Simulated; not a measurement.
# NF3, from a guessed structure to a relaxed one

Starting from a made-up structure for NF3, the aim is the relaxed cell, its shortest contacts and, where a second run follows, its electronic structure.

Main program and level: unnamed code; DFT, PBE, plane-wave PAW, files of the set soft_1, scalar-relativistic, no spin, cell and ions relaxed at zero pressure; PAW set soft_1.

## (1) The structure

It takes space group P6_3/m (No. 176, hexagonal). The conventional cell has a = 4.830 Å, b = 4.830 Å, c = 5.234 Å, α = 90.00°, β = 90.00°, γ = 120.00°. Nearest to F lie 1 N at 1.54 Å. N has 3 F at 1.54 Å nearest. Farther neighbours and most contacts between anions are not listed.

## (2) Relaxing cell and atoms

The guessed cell has no reason to be at equilibrium. It is relaxed with the atoms, within the space group of the guess.

Contents of input.yaml:

```yaml
crystal:
  lattice:
    - [4.83, 0.0, 0.0]
    - [-2.415, 4.1829027, 0.0]
    - [0.0, 0.0, 5.234]
  atoms:
    - { symbol: F, position: [0.98519999, 0.65269999, 0.75] }
    - { symbol: F, position: [0.65269999, 0.6675, 0.25] }
    - { symbol: F, position: [0.6675, 0.01480001, 0.75] }
    - { symbol: F, position: [0.01480001, 0.34730001, 0.25] }
    - { symbol: F, position: [0.34730001, 0.3325, 0.75] }
    - { symbol: F, position: [0.3325, 0.98519999, 0.25] }
    - { symbol: "N", position: [0.666666667, 0.333333333, 0.75] }
    - { symbol: "N", position: [0.333333333, 0.666666667, 0.25] }
kpoints:
  mp_grid: { grid: [7, 7, 5] }
scf:
  occupations: { method: fermi_dirac, width: 0.05 }
hamiltonian:
  xc: pbe
  pseudopotentials: { kind: paw, paw: { folder: soft_1 } }
relax:
  f_tol: 0.015
  max_steps: 70
  cell: {}
output:
  forces: true
  stress: true
```

The run is started by

```sh
$ dft run input.yaml --threads 4 --pin off --max-ram 10240MiB --backend cpu --events-out ev --progress --plain --runs-dir out
```

Numbers of over 12 decimals in the logs are rounded to 6 here.

The program printed:

```text
Engine: dft, x86_64-unknown-linux-gnu
Pseudopotentials: kind: paw
Pseudopotential: F, paw, valence charge 7, recommended cutoff 420 eV (normal), soft_1/F.paw
Pseudopotential: N, paw, valence charge 5, recommended cutoff 420 eV (normal), soft_1/N.paw
Functional definition: PBE
  parameter kappa = 0.804
  parameter beta = 0.066725
  exchange = pbe_x(kappa = kappa, mu = beta*pi^2/3)
  correlation = pbe_c(beta = beta)
Crystal: 8 atoms, lattice volume = 105.745 Å³
Basis set: ecut = 420 eV, 2045 PW (Γ), exchange–correlation on 72×72×72 points (8 copies of the dense FFT grid, shifted against one another)
Bands: 34, of which v1, the nominal top of the filled ones, is band 26 counted from 1 (25 counted from 0)
Symmetry: 12 space group operations
Space group: P63/m (ITA 176), of the structure as read, at distance tolerance 4.7e-5 Å
k-points: 27 of 245
Non-local potential: F, projectors of the file, l = 0: 2, l = 1: 2, l = 2: 1
Non-local potential: N, projectors of the file, l = 0: 2, l = 1: 2, l = 2: 1
PAW form: soft (Blöchl's): semilocal exchange-correlation on the pseudo side does not see the compensation charge
PAW one-centre angular grid: F, 110 points (default); XC on 64 Gauss nodes
PAW one-centre angular grid: N, 110 points (default); XC on 64 Gauss nodes
Initial density: superposition of atomic densities (chi_scale 0.1, normalization cell, long waves kept (reshape's long-wave potential 0.17 eV rms))
Initial wavefunctions: pseudopotential atomic-orbital guess
Functional: x = pbe(κ = 0.804, μ = 0.219515), c = pbe(β = 0.066725)
SCF iter   1: F=—  HF=-5598.571415 eV  |F-HF|=—  |Δ(HF+E_count)|=         —  Δρ=8.00e-2  dr2=1.22e0  ethr=3.10e-3  ⟨swp⟩=4.7  Hψ=3049  notcnv=0  defer=14
preconditioner: auto → LDOS  [metal: Δε(μ)=0.001 eV  Ē_g=14.429 eV  σ=0.050 eV  W_gap=0.01  n_scr=22 (ndim 8)  ℏωp=26.0 eV  f_vac=0.120  D(μ)=26.15/eV (n_scr^D=550)  β→1.0]
SCF iter   2: F=—  HF=-5598.404334 eV  |F-HF|=—  |Δ(HF+E_count)|=   1.67e-1  Δρ=3.51e-2  dr2=3.79e-1  ethr=2.34e-3  ⟨swp⟩=3.0  Hψ=1999  notcnv=0  defer=53
SCF iter   3: F=—  HF=-5598.293270 eV  |F-HF|=—  |Δ(HF+E_count)|=   1.11e-1  Δρ=1.01e-2  dr2=5.65e-2  ethr=7.28e-4  ⟨swp⟩=3.0  Hψ=1708  notcnv=0  defer=53
SCF iter   4: F=—  HF=-5598.292802 eV  |F-HF|=—  |Δ(HF+E_count)|=   4.69e-4  Δρ=5.72e-3  dr2=3.11e-2  ethr=1.09e-4  ⟨swp⟩=1.0  Hψ=865  notcnv=0  defer=53
SCF iter   5: F=—  HF=-5598.293469 eV  |F-HF|=—  |Δ(HF+E_count)|=   6.68e-4  Δρ=5.39e-3  dr2=2.40e-2  ethr=5.98e-5  ⟨swp⟩=1.0  Hψ=866  notcnv=0  defer=53
SCF iter   6: F=—  HF=-5598.291402 eV  |F-HF|=—  |Δ(HF+E_count)|=   2.07e-3  Δρ=1.12e-3  dr2=1.34e-3  ethr=4.62e-5  ⟨swp⟩=1.0  Hψ=865  notcnv=0  defer=53
SCF iter   7: F=—  HF=-5598.291510 eV  |F-HF|=—  |Δ(HF+E_count)|=   1.08e-4  Δρ=2.44e-4  dr2=4.22e-5  ethr=2.58e-6  ⟨swp⟩=1.1  Hψ=937  notcnv=0  defer=52
SCF iter   8: F=—  HF=-5598.291837 eV  |F-HF|=—  |Δ(HF+E_count)|=   3.27e-4  Δρ=2.89e-5  dr2=6.74e-7  ethr=8.11e-8  ⟨swp⟩=2.0  Hψ=1394  notcnv=0  defer=52
SCF iter   9: F=-5598.291838 eV  HF=-5598.291838 eV  |F-HF|=1.34e-8  |Δ(HF+E_count)|=   4.55e-7  Δρ=5.92e-6  dr2=2.02e-8  ethr=1.92e-10  ⟨swp⟩=4.0  Hψ=3033  notcnv=0
SCF 1 converged in 9 iterations: F = -5598.291838 eV  dr2 = 2.02e-8
  greatest PAW one-centre occupation: 0.940 electrons in one spin orbital (limit 2), on the F atom at site 5 (counted from 0), in its partial waves of l = 0
relax step   1: F+E_penalty+E_count = -5598.29183777 eV  Δ(F+E_penalty+E_count) = +0.000e0 eV  max|allowed force component| = 1.939e-1 eV/Å  Δτ_max = 0.0000 Å  P = +1.949 GPa  Ω = 105.745 Å³  (9 SCF iters, dr2 threshold 1.00e-7 eV, accepted)
Crystal: 8 atoms, lattice volume = 121.530 Å³
Basis set: ecut = 420 eV, 2389 PW (Γ), exchange–correlation on 72×72×72 points (8 copies of the dense FFT grid, shifted against one another)
Initial density: handed on by an earlier stage of this run
Initial wavefunctions: those handed on with the density
iter 1 solved again at ethr=3.24e-4 eV; its pass at ethr=3.10e-3 eV (dr2=1.68e-1 eV) is discarded
SCF iter   1: F=—  HF=-5598.353188 eV  |F-HF|=—  |Δ(HF+E_count)|=         —  Δρ=3.22e-2  dr2=1.69e-1  ethr=3.24e-4  ⟨swp⟩=2.0  Hψ=4188  notcnv=0
preconditioner: auto → LDOS  [metal: Δε(μ)=0.001 eV  Ē_g=14.153 eV  σ=0.050 eV  W_gap=0.01  n_scr=22 (ndim 8)  ℏωp=24.3 eV  f_vac=0.272  D(μ)=23.64/eV (n_scr^D=418)  β→1.0]
SCF iter   2: F=—  HF=-5598.366286 eV  |F-HF|=—  |Δ(HF+E_count)|=   1.31e-2  Δρ=7.59e-3  dr2=3.32e-2  ethr=3.24e-4  ⟨swp⟩=2.0  Hψ=1621  notcnv=0
SCF iter   3: F=—  HF=-5598.357050 eV  |F-HF|=—  |Δ(HF+E_count)|=   9.24e-3  Δρ=2.20e-3  dr2=4.47e-3  ethr=6.38e-5  ⟨swp⟩=3.0  Hψ=1660  notcnv=0
SCF iter   4: F=—  HF=-5598.357310 eV  |F-HF|=—  |Δ(HF+E_count)|=   2.59e-4  Δρ=1.79e-3  dr2=3.80e-3  ethr=8.59e-6  ⟨swp⟩=1.0  Hψ=918  notcnv=0
SCF iter   5: F=—  HF=-5598.357124 eV  |F-HF|=—  |Δ(HF+E_count)|=   1.85e-4  Δρ=1.30e-3  dr2=1.67e-3  ethr=7.32e-6  ⟨swp⟩=1.0  Hψ=918  notcnv=0
SCF iter   6: F=—  HF=-5598.357088 eV  |F-HF|=—  |Δ(HF+E_count)|=   3.64e-5  Δρ=3.14e-4  dr2=4.37e-5  ethr=3.20e-6  ⟨swp⟩=1.0  Hψ=918  notcnv=0
SCF iter   7: F=—  HF=-5598.357688 eV  |F-HF|=—  |Δ(HF+E_count)|=   6.00e-4  Δρ=2.20e-4  dr2=2.90e-5  ethr=8.40e-8  ⟨swp⟩=3.0  Hψ=1839  notcnv=0
SCF iter   8: F=-5598.357687 eV  HF=-5598.357687 eV  |F-HF|=7.95e-8  |Δ(HF+E_count)|=   7.58e-7  Δρ=2.92e-5  dr2=5.51e-7  ethr=1.54e-9  ⟨swp⟩=3.0  Hψ=2770  notcnv=0
SCF 2 converged in 8 iterations: F = -5598.357687 eV  dr2 = 5.51e-7
  greatest PAW one-centre occupation: 0.940 electrons in one spin orbital (limit 2), on the F atom at site 4 (counted from 0), in its partial waves of l = 0
relax step   2: F+E_penalty+E_count = -5598.35768697 eV  Δ(F+E_penalty+E_count) = -6.585e-2 eV  max|allowed force component| = 1.187e-2 eV/Å  Δτ_max = 0.0807 Å  P = -0.595 GPa  Ω = 121.530 Å³  energy of the carried Pulay correction = -4.627e-2 eV  (8 SCF iters, dr2 threshold 8.00e-7 eV, accepted)
Crystal: 8 atoms, lattice volume = 118.166 Å³
Basis set: ecut = 420 eV, 2291 PW (Γ), exchange–correlation on 72×72×72 points (8 copies of the dense FFT grid, shifted against one another)
iter 1 solved again at ethr=1.55e-5 eV; its pass at ethr=3.10e-3 eV (dr2=8.05e-3 eV) is discarded
SCF iter   1: F=—  HF=-5598.373361 eV  |F-HF|=—  |Δ(HF+E_count)|=         —  Δρ=6.47e-3  dr2=7.94e-3  ethr=1.55e-5  ⟨swp⟩=2.1  Hψ=4009  notcnv=0
preconditioner: auto → LDOS  [metal: Δε(μ)=0.005 eV  Ē_g=14.180 eV  σ=0.050 eV  W_gap=0.02  n_scr=22 (ndim 8)  ℏωp=24.6 eV  f_vac=0.232  D(μ)=23.93/eV (n_scr^D=442)  β→1.0]
[...]
relax step  34: F+E_penalty+E_count = -5598.61145234 eV  Δ(F+E_penalty+E_count) = -3.202e-2 eV  max|allowed force component| = 8.785e-3 eV/Å  Δτ_max = 0.0000 Å  P = +0.099 GPa  Ω = 156.103 Å³  stress off target by 3.67e-1 GPa  SCF on the basis re-selected at this cell (its energy is not comparable with the rows above)  (10 SCF iters)
relax step  35: F+E_penalty+E_count = -5598.60787281 eV  Δ(F+E_penalty+E_count) = +3.580e-3 eV  max|allowed force component| = 8.358e-4 eV/Å  Δτ_max = 0.0014 Å  P = +0.046 GPa  Ω = 158.876 Å³  energy of the carried Pulay correction = -7.348e-3 eV  (7 SCF iters, dr2 threshold 3.37e-7 eV, accepted)
relax step  36: F+E_penalty+E_count = -5598.60322662 eV  Δ(F+E_penalty+E_count) = +4.646e-3 eV  max|allowed force component| = 6.913e-3 eV/Å  Δτ_max = 0.0005 Å  P = -0.015 GPa  Ω = 160.616 Å³  energy of the carried Pulay correction = -1.252e-2 eV  (8 SCF iters, dr2 threshold 4.29e-8 eV, accepted)
relax step  37: F+E_penalty+E_count = -5598.61763194 eV  Δ(F+E_penalty+E_count) = -1.441e-2 eV  max|allowed force component| = 9.711e-3 eV/Å  Δτ_max = 0.0000 Å  P = +0.032 GPa  Ω = 160.616 Å³  stress off target by 1.81e-1 GPa  SCF on the basis re-selected at this cell (its energy is not comparable with the rows above)  (9 SCF iters)
relax step  38: F+E_penalty+E_count = -5598.61391968 eV  Δ(F+E_penalty+E_count) = +3.712e-3 eV  max|allowed force component| = 7.778e-4 eV/Å  Δτ_max = 0.0012 Å  P = +0.017 GPa  Ω = 162.558 Å³  energy of the carried Pulay correction = -4.951e-3 eV  (5 SCF iters, dr2 threshold 8.17e-8 eV, accepted)
relax step  39: F+E_penalty+E_count = -5598.61207461 eV  Δ(F+E_penalty+E_count) = +1.845e-3 eV  max|allowed force component| = 3.662e-3 eV/Å  Δτ_max = 0.0001 Å  P = -0.008 GPa  Ω = 163.267 Å³  energy of the carried Pulay correction = -6.867e-3 eV  (9 SCF iters, accepted)
relax step  40: F+E_penalty+E_count = -5598.61958816 eV  Δ(F+E_penalty+E_count) = -7.514e-3 eV  max|allowed force component| = 5.107e-3 eV/Å  Δτ_max = 0.0000 Å  P = +0.015 GPa  Ω = 163.267 Å³  stress off target by 9.72e-2 GPa  SCF on the basis re-selected at this cell (its energy is not comparable with the rows above)  (9 SCF iters)
relax step  41: F+E_penalty+E_count = -5598.61673292 eV  Δ(F+E_penalty+E_count) = +2.855e-3 eV  max|allowed force component| = 2.109e-4 eV/Å  Δτ_max = 0.0008 Å  P = +0.004 GPa  Ω = 164.596 Å³  energy of the carried Pulay correction = -3.275e-3 eV  (7 SCF iters, dr2 threshold 2.36e-8 eV, accepted)
relax step  42: F+E_penalty+E_count = -5598.62029195 eV  Δ(F+E_penalty+E_count) = -3.559e-3 eV  max|allowed force component| = 6.088e-4 eV/Å  Δτ_max = 0.0000 Å  P = +0.013 GPa  Ω = 164.596 Å³  stress off target by 6.13e-2 GPa  SCF on the basis re-selected at this cell (its energy is not comparable with the rows above)  (8 SCF iters)
relax step  43: F+E_penalty+E_count = -5598.61817193 eV  Δ(F+E_penalty+E_count) = +2.120e-3 eV  max|allowed force component| = 7.278e-4 eV/Å  Δτ_max = 0.0000 Å  P = -0.001 GPa  Ω = 165.542 Å³  energy of the carried Pulay correction = -2.302e-3 eV  (8 SCF iters, dr2 threshold 9.40e-9 eV, accepted)
iter 1 solved again at ethr=3.47e-8 eV; its pass at ethr=3.10e-3 eV (dr2=1.81e-5 eV) is discarded
SCF iter   1: F=—  HF=-5598.620388 eV  |F-HF|=—  |Δ(HF+E_count)|=         —  Δρ=7.86e-5  dr2=7.84e-7  ethr=3.47e-8  ⟨swp⟩=3.0  Hψ=5891  notcnv=0
preconditioner: auto → LDOS  [metal: Δε(μ)=0.011 eV  Ē_g=13.828 eV  σ=0.050 eV  W_gap=0.06  n_scr=22 (ndim 8)  ℏωp=20.8 eV  f_vac=0.421  D(μ)=21.67/eV (n_scr^D=316)  β→1.0]
SCF iter   2: F=—  HF=-5598.620669 eV  |F-HF|=—  |Δ(HF+E_count)|=   2.81e-4  Δρ=4.71e-5  dr2=1.90e-6  ethr=1.51e-9  ⟨swp⟩=2.3  Hψ=1841  notcnv=0
SCF iter   3: F=—  HF=-5598.620669 eV  |F-HF|=—  |Δ(HF+E_count)|=   2.60e-7  Δρ=1.77e-5  dr2=4.22e-7  ethr=1.51e-9  ⟨swp⟩=1.4  Hψ=928  notcnv=0
SCF iter   4: F=—  HF=-5598.620669 eV  |F-HF|=—  |Δ(HF+E_count)|=   8.56e-8  Δρ=2.45e-5  dr2=6.15e-7  ethr=8.11e-10  ⟨swp⟩=1.0  Hψ=918  notcnv=0
SCF iter   5: F=—  HF=-5598.620668 eV  |F-HF|=—  |Δ(HF+E_count)|=   6.87e-8  Δρ=1.20e-5  dr2=2.09e-7  ethr=8.11e-10  ⟨swp⟩=1.0  Hψ=918  notcnv=0
SCF iter   6: F=—  HF=-5598.620668 eV  |F-HF|=—  |Δ(HF+E_count)|=   6.08e-8  Δρ=2.68e-6  dr2=1.03e-8  ethr=4.02e-10  ⟨swp⟩=1.0  Hψ=918  notcnv=0
SCF iter   7: F=—  HF=-5598.620669 eV  |F-HF|=—  |Δ(HF+E_count)|=   1.55e-8  Δρ=1.46e-6  dr2=2.76e-9  ethr=1.98e-11  ⟨swp⟩=1.8  Hψ=1037  notcnv=0
SCF iter   8: F=-5598.620669 eV  HF=-5598.620669 eV  |F-HF|=8.28e-11  |Δ(HF+E_count)|=   1.98e-9  Δρ=1.43e-7  dr2=1.86e-11  ethr=1.00e-12  ⟨swp⟩=3.0  Hψ=3353  notcnv=0
SCF 44 converged in 8 iterations: F = -5598.620669 eV  dr2 = 1.86e-11
relax step  44: F+E_penalty+E_count = -5598.62066851 eV  Δ(F+E_penalty+E_count) = -2.497e-3 eV  max|allowed force component| = 1.295e-3 eV/Å  Δτ_max = 0.0000 Å  P = +0.006 GPa  Ω = 165.542 Å³  stress off target by 3.74e-2 GPa  SCF on the basis re-selected at this cell (its energy is not comparable with the rows above)  (8 SCF iters)
basis re-selected at this cell: Δ(F+E_penalty+E_count) = -2.497e-3 eV, ΔP = +0.007 GPa vs the last step (what re-selecting the basis moved, of the pressure what is left beyond the Pulay correction that the steps carried, after the strain that the cell walked since its last selection, with what the two solves' SCF thresholds leave and, on support functions, any second-order correction that the steps lacked; it is no m [...]
SCF converged after 8 iterations
Free energy (F): -5598.620669 eV
Harris-Foulkes:  -5598.620669 eV  (|F-HF|=8.28e-11)
Internal energy: -5598.454558 eV  (E = F + TS)
E sigma→0 (E₀):  -5598.537613 eV
Entropy (-TS):   -0.166110 eV (-20.764 meV/atom)
Fermi energy:    -2.685418 eV
--- Per-component energies (eV) ---
  E_band       = -632.166637
  E_kinetic    = 1395.706244
  E_local      = -5799.041229  (includes V_loc(G=0)·N_el)
  E_nonlocal   = 595.586273
  E_hartree    = 2180.145124
  E_xc         = -567.115175
  E_vxc        = -724.482555  (∫ρ·V_xc dr)
  E_paw        = -1471.426949  (= ΣΔE_a)
  E_vpaw       = -460.231007  (= ΣTr[D̂ρ^β])
  E_aug_tail   = 0.005298  (compensation charges beyond the density's cutoff)
  E_ewald      = -1932.314144
  E_smearing   = -0.166110  (= −TS)
  E_closure    = 0.000000  (closes the sum)
  Σ components = -5598.620669   (vs F -5598.620669, Δ=0.00e0)
--- Forces (eV/Å), atoms counted from 1 ---
  atom   1  F     -0.00112332    -0.00064365     0.00000000
  atom   2  F     -0.00111908     0.00065100     0.00000000
  atom   3  F      0.00000424     0.00129465    -0.00000000
  atom   4  F      0.00112332     0.00064365    -0.00000000
  atom   5  F      0.00111908    -0.00065100    -0.00000000
  atom   6  F     -0.00000424    -0.00129465     0.00000000
  atom   7  N      0.00000000     0.00000000     0.00000000
  atom   8  N      0.00000000    -0.00000000    -0.00000000
  max |Σ_I F_I| component: 2.08e-17 eV/Å
--- Stress (GPa, compression-positive) ---
       -0.010137      -0.000000       0.000000
        0.000000      -0.010137      -0.000000
        0.000000      -0.000000       0.037392
  P = ⅓ Tr σ = 0.0057 GPa (0.057 kbar)
--- Relaxed structure (36 steps of the walk, 34 accepted, 8 SCFs on fresh bases) ---
  F+E_penalty+E_count = -5598.62066851 eV   max|allowed force component| = 1.295e-3 eV/Å   (the final SCF, on the basis selected at the relaxed cell)
  cell:  # Å, volume = 165.5423 Å³
    - [5.433390, -1.039993467848365e-18, 0.0]
    - [-2.716695, 4.705454, 0.0]
    - [0.0, 0.0, 6.474951]
  atoms:
    - { symbol: F, position: [0.990904, 0.495446, 0.75] }
    - { symbol: F, position: [0.495446, 0.504542, 0.25] }
    - { symbol: F, position: [0.504542, 0.00909559, 0.75] }
    - { symbol: F, position: [0.00909559, 0.504554, 0.25] }
    - { symbol: F, position: [0.504554, 0.495458, 0.75] }
    - { symbol: F, position: [0.495458, 0.990904, 0.25] }
    - { symbol: N, position: [0.666667, 0.333333, 0.75] }
    - { symbol: N, position: [0.333333, 0.666667, 0.25] }
```

It took 50 s on 4 threads of AMD EPYC 7B13 (Zen 3), shared host; peak memory 0.6 GiB; 3.1 min of CPU time.

The steps of the relaxation (22 of 44):

| step | energy less that of the first step (eV) | largest force component (eV/Å) | pressure (GPa) | volume (Å³) |
| --- | --- | --- | --- | --- |
| 1 | 0.0000 | 0.1939 | 1.95 | 105.74 |
| 3 | -0.0821 | 0.0252 | -0.03 | 118.17 |
| 5 | -0.0820 | 0.0174 | 0.09 | 118.34 |
| 7* | -0.1618 | 0.0022 | 1.21 | 118.47 |
| 9 | -0.1309 | 0.0036 | -0.36 | 135.24 |
| 11 | -0.1484 | 0.0013 | 0.00 | 132.95 |
| 13 | -0.2329 | 0.0020 | 0.37 | 135.76 |
| 15 | -0.1970 | 0.0054 | -0.02 | 146.24 |
| 17 | -0.1963 | 0.0161 | -0.03 | 146.46 |
| 19 | -0.1841 | 0.2599 | -0.73 | 147.67 |
| 21 | -0.1973 | 0.0578 | -0.19 | 147.88 |
| 24 | -0.2102 | 0.0521 | -0.15 | 147.87 |
| 26 | -0.2109 | 0.0123 | -0.16 | 148.69 |
| 28 | -0.2176 | 0.0059 | -0.03 | 147.79 |
| 30 | -0.3031 | 0.0086 | 0.22 | 149.89 |
| 32 | -0.2898 | 0.0025 | 0.03 | 155.45 |
| 34* | -0.3196 | 0.0088 | 0.10 | 156.10 |
| 36 | -0.3114 | 0.0069 | -0.02 | 160.62 |
| 38 | -0.3221 | 0.0008 | 0.02 | 162.56 |
| 40* | -0.3277 | 0.0051 | 0.01 | 163.27 |
| 42* | -0.3285 | 0.0006 | 0.01 | 164.60 |
| 44* | -0.3288 | 0.0013 | 0.01 | 165.54 |

Relaxation steps marked * repeat the geometry before them on a plane-wave basis chosen anew for their cell, so energy and pressure can jump there. Other such steps can lie between the rows shown. Relaxation steps 19, 22 were tried and not accepted.

The run keeps the 12 symmetry operations that it works with, so distortions that break them were not tested.

| cell as run | before | after | change |
| --- | --- | --- | --- |
| a (Å) | 4.830 | 5.433 | +12.5 % |
| b (Å) | 4.830 | 5.433 | +12.5 % |
| c (Å) | 5.234 | 6.475 | +23.7 % |
| volume (Å³/atom) | 13.22 | 20.69 | +56.5 % |

The atoms that moved most (Å, as changes of fractional coordinates times the final cell):

| atom | dx | dy | dz | length |
| --- | --- | --- | --- | --- |
| F6 | 0.870 | 0.027 | 0.000 | 0.870 |
| F3 | -0.870 | -0.027 | 0.000 | 0.870 |
| F2 | -0.412 | -0.767 | 0.000 | 0.870 |
| F5 | 0.412 | 0.767 | 0.000 | 0.870 |
| F1 | 0.458 | -0.740 | 0.000 | 0.870 |
| F4 | -0.458 | 0.740 | 0.000 | 0.870 |

Final coordinates:

```cif
data_structure
_symmetry_space_group_name_H-M 'P 1'
_symmetry_Int_Tables_number 1
_cell_length_a 5.4334
_cell_length_b 5.4334
_cell_length_c 6.4750
_cell_angle_alpha 90.000
_cell_angle_beta 90.000
_cell_angle_gamma 120.000
_cell_volume 165.54
loop_
_atom_site_label
_atom_site_type_symbol
_atom_site_fract_x
_atom_site_fract_y
_atom_site_fract_z
_atom_site_occupancy
F1 F 0.99090 0.49545 0.75000 1
F2 F 0.49545 0.50454 0.25000 1
F3 F 0.50454 0.00910 0.75000 1
F4 F 0.00910 0.50455 0.25000 1
F5 F 0.50455 0.49546 0.75000 1
F6 F 0.49546 0.99090 0.25000 1
N7 N 0.66667 0.33333 0.75000 1
N8 N 0.33333 0.66667 0.25000 1
```

This step gave:

```yaml
free_energy: -5598.6207 eV
energy_at_zero_smearing: -5598.5376 eV
smearing_term_ts: 0.1661 eV
fermi_energy: -2.685 eV
electrons: 52
symmetry_operations: 12
pressure: 0.005706 GPa
```

Shortest distances by pair of elements, guess and relaxed (not always the same contact):

| pair | guess (Å) | relaxed (Å) |
| --- | --- | --- |
| F–N | 1.541 | 1.526 |
| F–F | 2.668 | 2.643 |
| N–N | 3.824 | 4.508 |

The relaxation ends with a largest force component of 0.0013 eV/Å and a pressure of 0.01 GPa.

## (3) What came out

```yaml
space_group_relaxed: P6_3/mmc
conventional_cell: a = 5.433, b = 5.433, c = 6.475 Å; α = 90.0°, β = 90.0°, γ = 120.0°
volume_per_atom: 20.69 Å³ (guess 13.22)
```

In words: NF3 relaxes to P6_3/mmc with a = 5.433, b = 5.433 and c = 6.475 Å. The guessed volume was 36 % too small. The symmetry rose from P6_3/m to P6_3/mmc, so the distortion of the structure type doesn't survive with these elements. Mesh and cutoff weren't tested. A vector of the cell changed its length by 24 %, so the starting arrangement is largely lost and the mesh was laid for another shape. No dispersion term is used, so weakly bound directions may come out too long. Nothing here tests whether the compound is stable against decomposition.

[Logs are printed without paths, hosts, clocks, repeated set-up lines and the standing remarks that a program may print on its own settings, such as how far it seeks lower states.]

[Hosts, paths, dates, database ids (printed as entryN), source tags and the programs' standing remarks are cut or masked in the printed files.]
